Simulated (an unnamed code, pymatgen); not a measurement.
**What cell gives these lines?**

Radiation: neutrons of λ = 1.494 Å (absorption by In left out). One phase. Its formula is In3SbO4. Its calculated density is 5.42 g/cm³.

Simulated with pymatgen: kinematic powder neutron diffraction, constant wavelength, bound coherent scattering lengths of natural elements, Lorentz factor 1/(sin² θ cos θ), nuclear scattering alone; isotropic B of 0.64 Å² (Sb), 0.62 Å² (In) and 1.21 Å² (O). Listed are lines of intensity 1 or more between 0° and 85°.

| 2θ (°) | d (Å) | I |
| --- | --- | --- |
| 17.680 | 4.8608 | 44.3 |
| 25.105 | 3.4371 | 10.4 |
| 30.874 | 2.8064 | 100.0 |
| 35.800 | 2.4304 | 83.5 |
| 40.197 | 2.1738 | 29.6 |
| 44.226 | 1.9844 | 39.7 |
| 47.982 | 1.8372 | 18.5 |
| 54.908 | 1.6203 | 65.3 |
| 58.152 | 1.5371 | 77.3 |
| 61.286 | 1.4656 | 7.7 |
| 64.329 | 1.4032 | 48.5 |
| 67.296 | 1.3482 | 19.1 |
| 73.052 | 1.2551 | 43.4 |
| 75.862 | 1.2152 | 29.6 |
| 78.637 | 1.1789 | 13.2 |
| 81.385 | 1.1457 | 55.4 |
| 84.113 | 1.1152 | 8.3 |

Q: What are the crystal system, the lattice parameters and the possible space groups?

Take 1/d² = (2 sin θ/λ)² for each line. The values are whole multiples N of one number, 0.021162 Å⁻², so the metric is cubic with N = h² + k² + l².

```
2θ (°)  1/d² (Å⁻²)   N       hkl  a = d√N (Å)
17.680     0.04232   2       110       6.8743
25.105     0.08465   4       200       6.8742
30.874     0.12697   6       211       6.8742
35.800     0.16929   8       220       6.8742
40.197     0.21162  10       310       6.8742
44.226     0.25394  12       222       6.8742
47.982     0.29626  14       321       6.8742
54.908     0.38092  18  330, 411       6.8742
58.152     0.42323  20       420       6.8743
61.286     0.46555  22       332       6.8743
64.329     0.50787  24       422       6.8743
67.296     0.55020  26  431, 510       6.8743
73.052     0.63484  30       521       6.8743
75.862     0.67718  32       440       6.8742
78.637     0.71950  34  433, 530       6.8742
81.385     0.76182  36  600, 442       6.8742
84.113     0.80414  38  611, 532       6.8743
```

All N are even. Halving them would give 7, 15, 23, 28 or 31, which no three squares sum to, so the factor stands.

Cell: a = 6.8743 Å; volume 324.8 Å³.

All indices obey h+k+l=2n, so the lattice is body-centred (I). The space group sets no further condition on zones or rows. Absences alone leave I23, I2_13, Im-3, I432, I-43m and Im-3m; intensities must choose among them.

Z = ρV/(1.6605 M) = 5.42 × 324.8/(1.6605 × 530.21) = 2.00, so Z = 2.

The pattern was computed from this structure, In₃SbO₄, I-43m (no. 217):

```csv
site,atom,x,y,z
2a,Sb,0,0,0
6b,In,0,1/2,0
8c,O,0.1608,0.8392,0.1608
```

A made-up structure: cell and coordinates come from a PBE relaxation of a made-up starting structure.

Wall times of the underlying runs (In3SbO4), all on 4 threads of Arm Neoverse V2, shared host:

| program | run | level | atoms | k-mesh | cutoff | wall time |
| --- | --- | --- | --- | --- | --- | --- |
| pymatgen | neutron powder pattern | – | – | – | – | 1.2 s |
| unnamed code | cell relaxation | PBE | 8 | 6×6×6 | 420 eV | 17 s |

[Logs are printed without paths, hosts, clocks, repeated set-up lines and the standing remarks that a program may print on its own settings, such as how far it seeks lower states.]

[A formula made up here can match a known compound.]
